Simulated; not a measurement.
# 3-layer 1T-ZrS2 (AA) in a perpendicular field, part 2 of 2

What dipole does a perpendicular field induce in the 3-layer 1T-ZrS2 (AA), and does the gap follow? A positive field points along +c.

Plane-wave DFT, PBE-D3(BJ), built-in PAW.

So far, gap along the path (eV): step 3 (atoms held, field 0, start network) 0.973; step 7 (field -0.1 V/Å) 0.879; step 8 (field 0.2 V/Å) 0.719; step 9 (field -0.2 V/Å) 0.719; step 10 (field 0.3 V/Å) 0.548.

**11. Single point, field -0.3 V/Å**

input.yaml reads:

```yaml
crystal:
  lattice:
    - [3.6393125008, 0.0, 0.0]
    - [-1.8196562504, 3.151737078, 0.0]
    - [0.0, 0.0, 32.3834526871]
  atoms:
    - { symbol: S, position: [0.6666666667, 0.3333333333, 0.2779197168] }
    - { symbol: Zr, position: [0.0, 0.0, 0.3230807365] }
    - { symbol: S, position: [0.3333333333, 0.6666666667, 0.3681475581] }
    - { symbol: S, position: [0.6666666667, 0.3333333333, 0.4549555507] }
    - { symbol: Zr, position: [0.0, 0.0, 0.5] }
    - { symbol: S, position: [0.3333333333, 0.6666666667, 0.5450444493] }
    - { symbol: S, position: [0.6666666667, 0.3333333333, 0.6318524419] }
    - { symbol: Zr, position: [0.0, 0.0, 0.6769192635] }
    - { symbol: S, position: [0.3333333333, 0.6666666667, 0.7220802832] }
kpoints:
  mp_grid: { grid: [18, 18, 1] }
  band_path:
    path: [[0, 0, 0], [0.5, 0, 0], [0.33333333, 0.33333333, 0], [0, 0, 0]]
    npoints: 16
hamiltonian:
  xc: pbe
  dispersion: d3bj
scf:
  occupations: { method: fermi_dirac, width: 0.02585 }
  convergence: { dr2_threshold: 1.0e-10 }
efield:
  axis: 3
  dipole_correction: true
  ramp_position: 0.9592
  ramp_width: 0.0816
  amplitude: -0.3
output:
  write_potential: true
  write_density: true
  volumetric_format: npy
```

The run is started by

```console
$ dft run input.yaml --threads 4 --pin off --max-ram 8192MiB --backend cpu --events-out ev --progress --plain --runs-dir out
```

The job ended after 25 s (4 threads of Intel Xeon Platinum 8488C (Sapphire Rapids), shared host; peak memory 1.1 GiB).

The dipole is -0.274 e·Å, and the gap 0.548 eV.

**12. Single point, field 0.4 V/Å**

input.yaml: that of step 11 with these lines changed.

```diff
@@ -29,5 +29,5 @@
   dipole_correction: true
-  ramp_position: 0.9592
-  ramp_width: 0.0816
-  amplitude: -0.3
+  ramp_position: 0.9305
+  ramp_width: 0.139
+  amplitude: 0.4
 output:
```

The job ended after 24 s (4 threads; peak memory 1.1 GiB).

The dipole is 0.366 e·Å, and the gap 0.376 eV.

**13. Single point, field -0.4 V/Å**

input.yaml: that of step 12 with these lines changed.

```diff
@@ -31,3 +31,3 @@
   ramp_width: 0.139
-  amplitude: 0.4
+  amplitude: -0.4
 output:
```

The job ended after 28 s (4 threads; peak memory 1.1 GiB).

The dipole is -0.366 e·Å, and the gap 0.376 eV.

**14. Response, atoms held**

This step: plane-wave DFT, PBE-D3(BJ), built-in PAW; response to a field along the normal, atoms held.

The dipoles give the slope, and the difference of two potentials shows where the field is screened.

Numbers from this step:

```yaml
equivalent_conductor_thickness_p_eps_0ae: 14.41 Å
distance_between_the_outer_atoms: 14.38 Å
```

Dipole of the cell against applied field:

| applied field (V/Å) | dipole of the cell (e·Å) |
| --- | --- |
| -0.400 | -0.366 |
| -0.300 | -0.274 |
| -0.200 | -0.183 |
| -0.100 | -0.0913 |
| -0.050 | -0.0457 |
| 0.000 | 0 |
| 0.050 | 0.0457 |
| 0.100 | 0.0913 |
| 0.200 | 0.183 |
| 0.300 | 0.274 |
| 0.400 | 0.366 |

Local field over the applied field, running mean. From the potentials at -0.05 and 0.05 V/Å; running mean over 2.8 Å. Table of local field over applied field by z:

| z (Å) | local field over applied field |
| --- | --- |
| 5 | 0.997 |
| 6 | 0.972 |
| 7 | 0.823 |
| 8 | 0.514 |
| 9 | 0.213 |
| 10 | 0.0666 |
| 11 | 0.0648 |
| 12 | 0.170 |
| 13 | 0.264 |
| 14 | 0.246 |
| 15 | 0.122 |
| 16 | 0.0490 |
| 17 | 0.0792 |
| 18 | 0.205 |
| 19 | 0.269 |
| 20 | 0.219 |
| 21 | 0.0935 |
| 22 | 0.0552 |
| 23 | 0.133 |
| 24 | 0.389 |
| 25 | 0.713 |
| 26 | 0.939 |
| 27 | 0.993 |
| 28 | 0.999 |

Electrons, planar mean, per unit field. Table of induced electron density by z:

| z (Å) | induced electron density (e/Å³ per V/Å) |
| --- | --- |
| 4.5 | 2.5e-6 |
| 5.0 | 8.6e-6 |
| 5.5 | 2.9e-5 |
| 6.0 | 9.6e-5 |
| 6.5 | 3.0e-4 |
| 7.0 | 8.4e-4 |
| 7.5 | 0.00210 |
| 8.0 | 0.00367 |
| 8.5 | 0.00271 |
| 9.0 | 6.2e-4 |
| 9.5 | 3.7e-4 |
| 10.0 | -5.6e-4 |
| 10.5 | 1.1e-4 |
| 11.0 | 4.9e-4 |
| 11.5 | -3.4e-4 |
| 12.0 | -6.7e-4 |
| 12.5 | -0.00229 |
| 13.0 | -0.00162 |
| 13.5 | 9.0e-4 |
| 14.0 | 0.00243 |
| 14.5 | 0.00109 |
| 15.0 | 4.8e-4 |
| 15.5 | -2.7e-4 |
| 16.0 | -2.3e-4 |
| 16.5 | 3.8e-4 |
| 17.0 | 3.4e-5 |
| 17.5 | -5.0e-4 |
| 18.0 | -0.00152 |
| 18.5 | -0.00231 |
| 19.0 | -3.0e-4 |
| 19.5 | 0.00205 |
| 20.0 | 0.00196 |
| 20.5 | 5.3e-4 |
| 21.0 | 1.5e-4 |
| 21.5 | -5.0e-4 |
| 22.0 | 5.4e-5 |
| 22.5 | 4.9e-4 |
| 23.0 | -5.3e-4 |
| 23.5 | -8.1e-4 |
| 24.0 | -0.00326 |
| 24.5 | -0.00341 |
| 25.0 | -0.00173 |
| 25.5 | -6.6e-4 |
| 26.0 | -2.3e-4 |
| 26.5 | -7.3e-5 |
| 27.0 | -2.2e-5 |
| 27.5 | -6.4e-6 |
| 28.0 | -1.9e-6 |

The smaller of the gaps on the path and on the k-mesh, counted as 0 under 0.03 eV. The gap by applied field:

| applied field (V/Å) | gap (eV) |
| --- | --- |
| -0.400 | 0.376 |
| -0.300 | 0.548 |
| -0.200 | 0.719 |
| -0.100 | 0.879 |
| -0.050 | 0.943 |
| 0.000 | 0.973 |
| 0.050 | 0.943 |
| 0.100 | 0.879 |
| 0.200 | 0.719 |
| 0.300 | 0.548 |
| 0.400 | 0.376 |

By hand: between -0.05 and 0.05 V/Å the dipole changes by 0.09134 e·Å, a slope of 0.9134 e·Å²/V. A perfect conductor of thickness t has p = ε₀AEt, so t = 180.95 × 0.9134 / 11.470 = 14.41 Å (e/ε₀ = 180.95 V·Å, A in Å²).

The induced dipole is that of a conductor 14.41 Å thick.

**15. Outcome**

| Property | Result |
| --- | --- |
| gap without field | 0.973 eV |
| ionisation energy, upper face | 6.37 eV |
| electron affinity, upper face | 5.40 eV |
| equivalent conductor thickness, atoms held | 14.4 Å |

What this shows: The induced dipole equals that of a perfect conductor 14.41 Å thick, while the outer atoms lie 14.38 Å apart; an out-of-plane ε follows only once a thickness t is chosen, by 1 − 1/ε = 14.41 Å / t. The gap goes from 0.97 eV to 0.38 eV at -0.4 V/Å. With the field reversed the gap is 0.38 eV at 0.4 V/Å. Semilocal functionals give gaps that are too small, and excitons are not included. Spin-orbit coupling is left out.

[Logs are printed without paths, hosts, clocks, repeated set-up lines and the standing remarks that a program may print on its own settings, such as how far it seeks lower states.]

[Hosts, paths, dates, database ids (printed as entryN), source tags and the programs' standing remarks are cut or masked in the printed files.]

[Maps of the electrostatic potential energy from the program leave out the sawtooth potential of an applied field or a dipole correction, so their vacuum need not be flat; planar profiles and work functions include it.]
